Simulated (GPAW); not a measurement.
A Zr chain with one N atom in line: transmission at several levels. The cell holds 13 atoms: 12 Zr and 1 N. Its edges and angles: a = 9.000 Å, b = 9.000 Å, c = 32.212 Å, α = 90.0°, β = 90.0°, γ = 90.0°. Regions: left lead, 6 atoms (6 Zr); channel, 1 atom (1 N); right lead, 6 atoms (6 Zr). Vacuum lies along a and b. The structure is stacked along c, and the current runs across the ab planes. The calculation used GPAW LCAO, PAW setups; Landauer transmission from Green's functions with principal layers (ASE), zero bias (and 1 further level or step) in GPAW 26.7.0, with DZP basis, PBE, grid spacing 0.18 Å, smearing width 0.1 eV, energies (-3, 3, 0.075) eV, broadening 0.0001 eV, 1×1×3 SCF mesh, 11 k-points along the leads, period 10.4 Å, temperature 300 K, bias (0.1, 0.2, 0.5, 1, 1.5, 2) V in one of its runs. The conductance is 2.22 G₀ and the transmission at the Fermi level, mean of the spins is 2.14. It took 6 runs, 13 min in all on 1 thread of Arm Neoverse V2, shared host (the runs of this entry). In the dzp basis the junction conducts 2.22 G₀ at 300 K, with T = 2.14 a spin at the Fermi level; the szp basis reaches that conductance within 10 %. At the Fermi level the three most open eigenchannels pass 0.80, 0.64 and 0.64. The geometry was built from estimated bond lengths and not relaxed, so the numbers describe this model structure. The run had no spin polarisation, so a magnetic state, which chains and small molecules with open shells often have, wasn't tested. The currents use the zero-bias T(E) throughout, which holds only while the bias is small against the distance to the nearest feature. Within about eight thermal energies of the Fermi level ln T(E) bends sharply from one computed energy to the next, or the lead's channel count changes, so the thermal averages, above all the thermopower, rest on an interpolation that may be rough.

[Hosts, paths, dates, database ids (printed as entryN), source tags and the programs' standing remarks are cut or masked in the printed files.]
